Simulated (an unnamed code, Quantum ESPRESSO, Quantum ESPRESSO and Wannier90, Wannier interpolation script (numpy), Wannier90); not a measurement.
**1T MoFCl monolayer: intrinsic Hall effects**

Aim: the intrinsic anomalous Hall and Nernst conductivities of 1T MoFCl monolayer, and how far they are converged.

Calculated with Quantum ESPRESSO and Wannier90; PBE with U = 2 eV on Mo, plane waves, spinors with spin–orbit coupling; Wannier interpolation.

### 1. The structure

The cell holds 3 atoms: 1 Mo, 1 F and 1 Cl. Cell: a = 3.204 Å, b = 3.204 Å, c = 15.620 Å, α = 90.0°, β = 90.0°, γ = 120.0°. own sheet built from covalent radii, 13 A of vacuum; start for a relaxation. Vacuum lies along c.

 

### 2. Coarse relaxation

The built sheet is only a guess, so atoms and in-plane cell are relaxed first, cheaply: no spin–orbit coupling and a coarse mesh. The height of the cell is held.

input.yaml

```yaml
crystal:
  lattice:
    - [3.20362, 0.0, 0.0]
    - [-1.60181, 2.774416, 0.0]
    - [0.0, 0.0, 15.62]
  atoms:
    - { symbol: Mo, position: [0.0, 0.0, 0.51644213], spin: 2.0 }
    - { symbol: F, position: [0.33333333, 0.66666667, 0.57563032] }
    - { symbol: Cl, position: [0.66666667, 0.33333333, 0.40792755] }
magnetization:
  spin_polarized: true
kpoints:
  mp_grid: { grid: [6, 6, 1] }
scf:
  occupations: { method: fermi_dirac, width: 0.05 }
  max_iter: 100
hamiltonian:
  xc: pbe
  hubbard: { sites: [{ species: Mo, l: d, u_eff: 2.0 }] }
relax:
  adjacent_minimum: "off"
  f_tol: 0.05
  max_steps: 40
  cell: { fix: [c, alpha, beta] }
```

Started as:

```bash
$ dft run input.yaml --threads 4 --pin off --max-ram 10240MiB --backend cpu --events-out ev --progress --plain --runs-dir out
```

Numbers of over 12 decimals in the logs are rounded to 6 here.

The log of the run:

```text
Mo: projections on atomic orbitals take those of the free atom [Ar 3d10] 4s2 4p6 4d5 5s1, of charge +0.00 (hamiltonian.pseudopotentials.projection_atoms); the dataset's partial waves leave at most 6.0e-6 of an orbital's norm unspanned inside its sphere
[...]
cell:  # Å, volume = 154.5507 Å³
    - [3.380101, 1.3062221991223183e-17, 0]
    - [-1.690050, 2.927253, 0]
    - [0, 0, 15.62]
  atoms:
    - { symbol: Mo, position: [3.0870225222646997e-18, 0, 0.507888] }
    - { symbol: F, position: [0.333333, 0.666667, 0.581038] }
    - { symbol: Cl, position: [0.666667, 0.333333, 0.411074] }
[key lines of the parts left out:]
SCF converged after 9 iterations
Magnetization: 2.0000 μB (15.0000 up, 13.0000 down)
Free energy (F): -6841.862119 eV
Fermi energy:    0.891313 eV
P = ⅓ Tr σ = 0.0295 GPa (0.295 kbar)
```

Run time: 12 s. Hardware: 4 threads of Arm Neoverse V1, shared host; peak memory 0.46 GiB.

The steps of the relaxation:

```tsv
step	energy less that of the first step (eV)	largest force component (eV/Å)	pressure (GPa)	volume (Å³)
1	0.0000	2.8692	4.97	138.83
2	-0.4401	1.1291	0.88	145.90
3	-0.4980	0.2873	0.19	148.08
4	-0.5051	0.0154	0.06	150.71
5	-0.5052	0.0096	-0.03	152.34
6*	-0.5204	0.0076	0.14	152.34
7	-0.5210	0.0028	0.03	154.55
8*	-0.5222	0.0026	0.03	154.55
```

Relaxation steps marked * repeat the geometry before them on a plane-wave basis chosen anew for their cell, so energy and pressure can jump there.

The run keeps the 6 symmetry operations that it works with, so distortions that break them were not tested.

```tsv
cell as run	before	after	change
a (Å)	3.204	3.380	+5.5 %
b (Å)	3.204	3.380	+5.5 %
```

The atoms that moved most (Å, along periodic axes as changes of fractional coordinates times the final cell, across vacuum about the mean position):

```tsv
atom	dx	dy	dz	length
Mo1	0.000	0.000	-0.134	0.134
F2	0.000	0.000	0.084	0.084
Cl3	0.000	0.000	0.049	0.049
```

Final coordinates:

```xyz
3
Lattice="3.3801 0.0000 0.0000 -1.6901 2.9273 0.0000 0.0000 0.0000 15.6200" Properties=species:S:1:pos:R:3
Mo    0.0000    0.0000    7.9332
F     0.0000    1.9515    9.0758
Cl    1.6901    0.9758    6.4210
```

### 3. Relaxation

A finer mesh and a tighter force limit carry the relaxation on; a new start also renews the basis for the changed cell.

input.yaml, the sections that differ from step 2:

```yaml
crystal:
  lattice:
    - [3.3801008787, 0.0, 0.0]
    - [-1.6900504394, 2.9272532283, 0.0]
    - [0.0, 0.0, 15.62]
  atoms:
    - { symbol: Mo, position: [0.0, 0.0, 0.507887903], spin: 2.0 }
    - { symbol: F, position: [0.3333333333, 0.6666666667, 0.581038347] }
    - { symbol: Cl, position: [0.6666666667, 0.3333333333, 0.4110737499] }
kpoints:
  mp_grid: { grid: [8, 8, 1] }
relax:
  adjacent_minimum: "off"
  f_tol: 0.01
  max_steps: 60
  cell: { fix: [c, alpha, beta] }
# magnetization, scf, hamiltonian: as in step 2
```

The log of the run:

```text
[...]
Crystal: 3 atoms, lattice volume = 154.551 Å³
Basis set: ecut = 420 eV, 3029 PW (Γ), exchange–correlation on 48×48×216 points (8 copies of the dense FFT grid, shifted against one another)
Bands: 19, of which v1, the nominal top of the filled ones, is band 14 counted from 1 (13 counted from 0)
Symmetry: 6 space group operations
[...]
Occupation matrices written to <dir>
--- Relaxed structure (2 steps of the walk, 2 accepted, 1 SCFs on fresh bases) ---
[...]
cell:  # Å, volume = 155.0349 Å³
    - [3.385392, 2.8912736439734412e-11, 0]
    - [-1.692696, 2.931835, 0]
    - [0, 0, 15.62]
  atoms:
    - { symbol: Mo, position: [0, 0, 0.508014] }
    - { symbol: F, position: [0.333333, 0.666667, 0.580738] }
    - { symbol: Cl, position: [0.666667, 0.333333, 0.411248] }
[key lines of the parts left out:]
SCF converged after 8 iterations
Magnetization: 2.0000 μB (15.0000 up, 13.0000 down)
Free energy (F): -6841.855160 eV
Fermi energy:    0.775082 eV
P = ⅓ Tr σ = 0.0193 GPa (0.193 kbar)
```

The job ended after 6.7 s (4 threads; peak memory 0.47 GiB; 25 s of CPU time).

Step by step:

```tsv
step	energy less that of the first step (eV)	largest force component (eV/Å)	pressure (GPa)	volume (Å³)
1	0.0000	0.0403	0.05	154.55
2	0.0000	0.0014	0.02	155.03
3*	-0.0003	0.0014	0.02	155.03
```

Relaxation steps marked * repeat the geometry before them on a plane-wave basis chosen anew for their cell, so energy and pressure can jump there.

Forces are held to the 6 operations that the run works with; a distortion that breaks them can't arise in this run.

```tsv
cell as run	before	after	change
a (Å)	3.380	3.385	+0.2 %
b (Å)	3.380	3.385	+0.2 %
```

Final coordinates:

```xyz
3
Lattice="3.3854 0.0000 0.0000 -1.6927 2.9318 0.0000 0.0000 0.0000 15.6200" Properties=species:S:1:pos:R:3
Mo    0.0000    0.0000    7.9352
F     0.0000    1.9546    9.0711
Cl    1.6927    0.9773    6.4237
```

The relaxations use PAW potentials, the runs below norm-conserving ones.

### 4. Self-consistent run

Without spin–orbit coupling the anomalous Hall conductivity of a collinear magnet vanishes, so the run uses two-component states. It also sets the energy scale for the windows of the Wannier step. With the coupling on, the direction of the moments lowers the symmetry and decides which components may be finite.

Starting order: parallel moments, majority spin along (0.00, 0.00, 1.00).

scf.in

```
&control
  calculation = 'scf', prefix = 'w', outdir = './tmp', pseudo_dir = './pseudo'
/
&system
  ibrav = 0, nat = 3, ntyp = 3
  ecutwfc = 71
  occupations = 'smearing', smearing = 'fd', degauss = 0.003675
  nbnd = 39
  noncolin = .true., lspinorb = .true.
  starting_magnetization(1) = 0.214, angle1(1) = 0.0000, angle2(1) = 0.0000
/
&electrons
  conv_thr = 1e-09, mixing_beta = 0.4, mixing_mode = 'plain', electron_maxstep = 100
/
CELL_PARAMETERS angstrom
 3.38539182 0.00000000 0.00000000
 -1.69269591 2.93183532 -0.00000000
 0.00000000 -0.00000000 15.62000000
ATOMIC_SPECIES
 Mo 1.0 Mo.upf
 F 1.0 F.upf
 Cl 1.0 Cl.upf
ATOMIC_POSITIONS crystal
 Mo 0.00000000 -0.00000000 0.50801408
 F 0.33333333 0.66666667 0.58073802
 Cl 0.66666667 0.33333333 0.41124790
K_POINTS automatic
 7 7 1 0 0 0
HUBBARD ortho-atomic
 U Mo-4d 2.0
```

Started as:

```bash
$ OMP_NUM_THREADS=1 mpirun -n 4 pw.x -nk 4 -in scf.in > scf.out
```

The log of the run:

```text
[excerpt: banner, timings and solver notes left out]
Program PWSCF v.7.5 starts
     bravais-lattice index     =            0
     lattice parameter (alat)  =       6.3975  a.u.
     unit-cell volume          =    1046.2275 (a.u.)^3
     number of atoms/cell      =            3
     number of atomic types    =            3
     number of electrons       =        28.00
     number of Kohn-Sham states=           39
     kinetic-energy cutoff     =      71.0000  Ry
     charge density cutoff     =     284.0000  Ry
     scf convergence threshold =      1.0E-09
     mixing beta               =       0.4000
     number of iterations used =            8  plain     mixing
     Exchange-correlation= PBE
                           (   1   4   3   4   0   0   0)
     Noncollinear calculation with spin-orbit
     Hubbard projectors: ortho-atomic
     Hubbard parameters of DFT+U (Dudarev formulation) in eV:
     U(Mo-4d) =  2.0000
     Internal variables: lda_plus_u =T, lda_plus_u_kind = 0
     Internal variables: orbital_resolved =F, hub_pot_fix =F, apply_U = F
     celldm(1)=   6.397463  celldm(2)=   0.000000  celldm(3)=   0.000000
     celldm(4)=   0.000000  celldm(5)=   0.000000  celldm(6)=   0.000000
     crystal axes: (cart. coord. in units of alat)
               a(1) = (   1.000000   0.000000   0.000000 )
               a(2) = (  -0.500000   0.866025  -0.000000 )
               a(3) = (   0.000000  -0.000000   4.613942 )
     reciprocal axes: (cart. coord. in units 2 pi/alat)
               b(1) = (  1.000000  0.577350  0.000000 )
               b(2) = ( -0.000000  1.154701  0.000000 )
               b(3) = ( -0.000000  0.000000  0.216734 )
     PseudoPot. # 1 for Mo read from file:
     ./pseudo/Mo.upf
     Pseudo is Norm-conserving + core correction, Zval = 14.0
     Generated using ONCVPSP code by D. R. Hamann
     PseudoPot. # 2 for F  read from file:
     ./pseudo/F.upf
     Pseudo is Norm-conserving + core correction, Zval =  7.0
     Generated using ONCVPSP code by D. R. Hamann
     PseudoPot. # 3 for Cl read from file:
     ./pseudo/Cl.upf
     Pseudo is Norm-conserving + core correction, Zval =  7.0
     Generated using ONCVPSP code by D. R. Hamann
     atomic species   valence    mass     pseudopotential
     Mo               14.00     1.00000     Mo( 1.00)
     F                 7.00     1.00000     F ( 1.00)
[... cut ...]
    -1.8878  -1.0029  -0.2967   0.2825   1.5932   2.1098   2.5412   2.7045
     2.8927   3.3256   5.1290   5.5982   6.2464   6.3787   6.9339
          k =-0.1429 0.5774 0.0000 ( 10540 PWs)   bands (ev):
   -61.3544 -60.1547 -36.9065 -36.6746 -34.7438 -34.2547 -33.8031 -33.5291
   -24.2668 -24.1853 -16.6516 -16.6265  -7.3962  -7.0177  -6.5786  -6.4156
    -6.1813  -6.0745  -5.9925  -5.7128  -5.3419  -5.1927  -5.1718  -4.9668
    -2.0046  -0.6849  -0.2634   0.2202   2.0347   2.1949   2.6733   2.9661
     2.9774   3.7196   5.6965   6.1165   6.3372   6.7540   7.8329
          k =-0.2857 0.4949 0.0000 ( 10539 PWs)   bands (ev):
   -61.3529 -60.1545 -36.9112 -36.6739 -34.7482 -34.2509 -33.8038 -33.5448
   -24.2642 -24.1757 -16.6238 -16.6031  -6.9363  -6.7759  -6.6875  -6.4648
    -6.3834  -6.2327  -5.8179  -5.7132  -5.6663  -5.4530  -5.2945  -5.1193
    -1.4597  -1.0963  -0.3492   0.8272   1.5424   1.9648   2.5377   2.7135
     3.1098   3.8574   6.2511   6.7535   7.2784   7.5812   7.8480
     the Fermi energy is     1.0336 ev
!    total energy              =    -222.53918416 Ry
     estimated scf accuracy    <          6.6E-10 Ry
     smearing contrib. (-TS)   =      -0.00004070 Ry
     internal energy E=F+TS    =    -222.53914345 Ry
     The total energy is F=E-TS. E is the sum of the following terms:
     one-electron contribution =    -867.45350032 Ry
     hartree contribution      =     436.75947247 Ry
     xc contribution           =     -40.67653484 Ry
     ewald contribution        =     248.74903809 Ry
     Hubbard energy            =       0.08238114 Ry
     total magnetization       =    -0.00    -0.00     2.00 Bohr mag/cell
     absolute magnetization    =     2.03 Bohr mag/cell
     convergence has been achieved in  21 iterations
     XML data file, charge density, pseudopotentials, collected wavefunctions
     Called by init_run:
     Called by electrons:
     Called by c_bands:
     Called by *egterg:
     Called by h_psi:
     General routines
     Parallel routines
     Hubbard U routines
=------------------------------------------------------------------------------=
   JOB DONE.
=------------------------------------------------------------------------------=
Note: The following floating-point exceptions are signalling: IEEE_UNDERFLOW_FLAG
Note: The following floating-point exceptions are signalling: IEEE_UNDERFLOW_FLAG
Note: The following floating-point exceptions are signalling: IEEE_UNDERFLOW_FLAG
Note: The following floating-point exceptions are signalling: IEEE_UNDERFLOW_FLAG
Note: The following floating-point exceptions are signalling: IEEE_UNDERFLOW_FLAG
Note: The following floating-point exceptions are signalling: IEEE_UNDERFLOW_FLAG
Note: The following floating-point exceptions are signalling: IEEE_UNDERFLOW_FLAG
```

Numbers from this step:

```
Fermi energy           : 1.034 eV
magnetization          : 0, 0, 2 μB
absolute magnetization : 2.03 μB
```

Spin moment in the sphere by atom:

```tsv
atom	x (μB)	y (μB)	z (μB)	size
Mo1	0.00	0.00	1.31	1.31
F2	0.00	0.00	0.03	0.03
Cl3	0.00	0.00	0.02	0.02
```

The run ends ferromagnetic, in the typed pattern.

### 5. States along a path

A path that lies mostly off the mesh serves as the test of the interpolation.

bands.in

```
&control
  calculation = 'bands', prefix = 'w', outdir = './tmp', pseudo_dir = './pseudo', verbosity = 'low'
/
&system
  ibrav = 0, nat = 3, ntyp = 3
  ecutwfc = 71
  occupations = 'smearing', smearing = 'fd', degauss = 0.003675
  nbnd = 39
  noncolin = .true., lspinorb = .true.
  starting_magnetization(1) = 0.214, angle1(1) = 0.0000, angle2(1) = 0.0000
/
&electrons
  conv_thr = 1e-09, mixing_beta = 0.4, mixing_mode = 'plain', electron_maxstep = 100, diago_full_acc = .true.
/
CELL_PARAMETERS angstrom
 3.38539182 0.00000000 0.00000000
 -1.69269591 2.93183532 -0.00000000
 0.00000000 -0.00000000 15.62000000
ATOMIC_SPECIES
 Mo 1.0 Mo.upf
 F 1.0 F.upf
 Cl 1.0 Cl.upf
ATOMIC_POSITIONS crystal
 Mo 0.00000000 -0.00000000 0.50801408
 F 0.33333333 0.66666667 0.58073802
 Cl 0.66666667 0.33333333 0.41124790
K_POINTS crystal_b
4
 0.00000000 0.00000000 0.00000000 10
 0.50000000 0.00000000 0.00000000 10
 0.33333333 0.33333333 -0.00000000 10
 0.00000000 0.00000000 0.00000000 10
HUBBARD ortho-atomic
 U Mo-4d 2.0
```

Started as:

```bash
$ OMP_NUM_THREADS=1 mpirun -n 4 pw.x -nk 4 -in bands.in > bands.out
```

The log of the run:

```text
[excerpt: banner, timings and solver notes left out]
[banner, memory and clock lines left out]
     bravais-lattice index     =            0
     lattice parameter (alat)  =       6.3975  a.u.
     unit-cell volume          =    1046.2275 (a.u.)^3
     number of atoms/cell      =            3
     number of atomic types    =            3
     number of electrons       =        28.00
     number of Kohn-Sham states=           39
     kinetic-energy cutoff     =      71.0000  Ry
     charge density cutoff     =     284.0000  Ry
     Exchange-correlation= PBE
[...]
2.3174   2.6903   2.9038   2.9710   4.1966   4.2804   4.6579
          k = 0.0000 0.0000 0.0000 ( 10645 PWs)   bands (ev):
   -61.3720 -60.1723 -36.8083 -36.6637 -34.5942 -34.1833 -33.8261 -33.3596
   -24.3820 -24.3136 -17.2704 -17.2240  -7.3574  -6.7118  -6.4592  -6.4539
    -6.2441  -6.2421  -5.1058  -5.0322  -4.1505  -4.0812  -4.0524  -3.9726
    -1.5922  -1.5905  -1.4706   0.0818   1.2719   1.5054   2.0987   2.2333
     2.2367   2.6143   2.9334   2.9662   4.1034   4.1816   4.5854
     XML data file, pseudopotentials, collected wavefunctions
     Hubbard U routines
     Hubbard U routines
```

### 6. Non-self-consistent run

This interface needs every point of a uniform mesh, without symmetry, and many empty states for the outer window.

nscf.in

```
&control
  calculation = 'nscf', prefix = 'w', outdir = './tmp', pseudo_dir = './pseudo', verbosity = 'low'
/
&system
  ibrav = 0, nat = 3, ntyp = 3
  ecutwfc = 71
  occupations = 'smearing', smearing = 'fd', degauss = 0.003675
  nbnd = 102
  noncolin = .true., lspinorb = .true.
  starting_magnetization(1) = 0.214, angle1(1) = 0.0000, angle2(1) = 0.0000
  nosym = .true., noinv = .true.
/
&electrons
  conv_thr = 1e-09, mixing_beta = 0.4, mixing_mode = 'plain', electron_maxstep = 100, diago_full_acc = .true.
/
CELL_PARAMETERS angstrom
 3.38539182 0.00000000 0.00000000
 -1.69269591 2.93183532 -0.00000000
 0.00000000 -0.00000000 15.62000000
ATOMIC_SPECIES
 Mo 1.0 Mo.upf
 F 1.0 F.upf
 Cl 1.0 Cl.upf
ATOMIC_POSITIONS crystal
 Mo 0.00000000 -0.00000000 0.50801408
 F 0.33333333 0.66666667 0.58073802
 Cl 0.66666667 0.33333333 0.41124790
K_POINTS crystal
25
 0.0000000000 0.0000000000 0.0000000000 0.04000000
 0.0000000000 0.2000000000 0.0000000000 0.04000000
 0.0000000000 0.4000000000 0.0000000000 0.04000000
 ... (the rest of the uniform mesh)
HUBBARD ortho-atomic
 U Mo-4d 2.0
```

Started as:

```bash
$ OMP_NUM_THREADS=1 mpirun -n 4 pw.x -nk 4 -in nscf.in > nscf.out
```

The log of the run:

```text
[excerpt: banner, timings and solver notes left out]
[banner, memory and clock lines left out]
     bravais-lattice index     =            0
     lattice parameter (alat)  =       6.3975  a.u.
     unit-cell volume          =    1046.2275 (a.u.)^3
     number of atoms/cell      =            3
     number of atomic types    =            3
     number of electrons       =        28.00
     number of Kohn-Sham states=          102
     kinetic-energy cutoff     =      71.0000  Ry
     charge density cutoff     =     284.0000  Ry
[...]
13.7913  13.8814  14.3235  14.4276  14.6962  14.7522  15.2667  15.4457
    15.8716  15.9998  16.3044  16.3907  16.8288  16.8767  16.9406  17.0030
    17.5589  17.7609  18.4029  18.6268  18.8283  19.0195  19.2675  19.4693
    19.6961  19.9382  20.1947  20.3219  20.4118  20.7189  21.8130  21.9813
    22.1199  22.3061  22.3764  22.6009  22.6322  22.8359
     the Fermi energy is     0.9058 ev
     (compare with:     1.0336 eV, computed in scf)
     XML data file, pseudopotentials, collected wavefunctions
     Hubbard U routines
     Hubbard U routines
```

Hardware: 4 MPI ranks.

### 7. The interface to Wannier90

Overlaps between neighbouring points give spreads and the position operator; the spin matrices serve the spin current.

pw2wan.in

```
&inputpp
  outdir = './tmp', prefix = 'w', seedname = 'w'
  write_mmn = .true., write_amn = .true., write_spn = .true., spn_formatted = .true.
/
```

Started as:

```bash
$ OMP_NUM_THREADS=1 mpirun -n 4 pw2wannier90.x -in pw2wan.in > pw2wannier90.out
```

The log of the run:

```text
[excerpt: banner, timings and solver notes left out]
[banner, memory and clock lines left out]
     Reading nscf_save data
     ./tmp/w.save/
     IMPORTANT: XC functional enforced from input :
     Exchange-correlation= PBE
                           (   1   4   3   4   0   0   0)
     Any further DFT definition will be discarded
     Please, verify this is what you really want
     Reading collected, re-writing distributed wavefunctions
      Spin CASE ( non-collinear )
  Wannier mode is: standalone
  -----------------
  *** Reading nnkp
  -----------------
[...]
0.000000    0.000000    2.343928  2  1  1    1.000000
[... cut ...]
  *** Compute  A projections
  Number of local k points =       25
  AMN calculated
  ---------------
  *** Compute  M
  ---------------
  Number of local k points =       25
  MMN calculated
  ------------------
  *** Compute  Spin
  ------------------
  Number of local k points =       25
  SPIN calculated
  *** Orbital terms are not computed
  *** SHC terms are not computed
  ----------------
  *** Write bands
  ----------------
  *** Plot info is not printed
  *** Parity info is not printed
  ------------
  *** Stop pp
  ------------
     Internal routines:
     Internal routines:
```

(Continued in part 2 of 3.)

[Logs and program files are shortened in this print: banners, set-up blocks, solver, clock and traceback lines can be left out without a mark of their own.]

[Logs are printed without paths, hosts, clocks, repeated set-up lines and the standing remarks that a program may print on its own settings, such as how far it seeks lower states.]

[Hosts, paths, dates, database ids (printed as entryN), source tags and the programs' standing remarks are cut or masked in the printed files.]

[Where a cell is said to come from a database of computed structures, the database is the Materials Project.]

[Lattice constants of own cells that a recipe calls measured were typed without a cited source.]
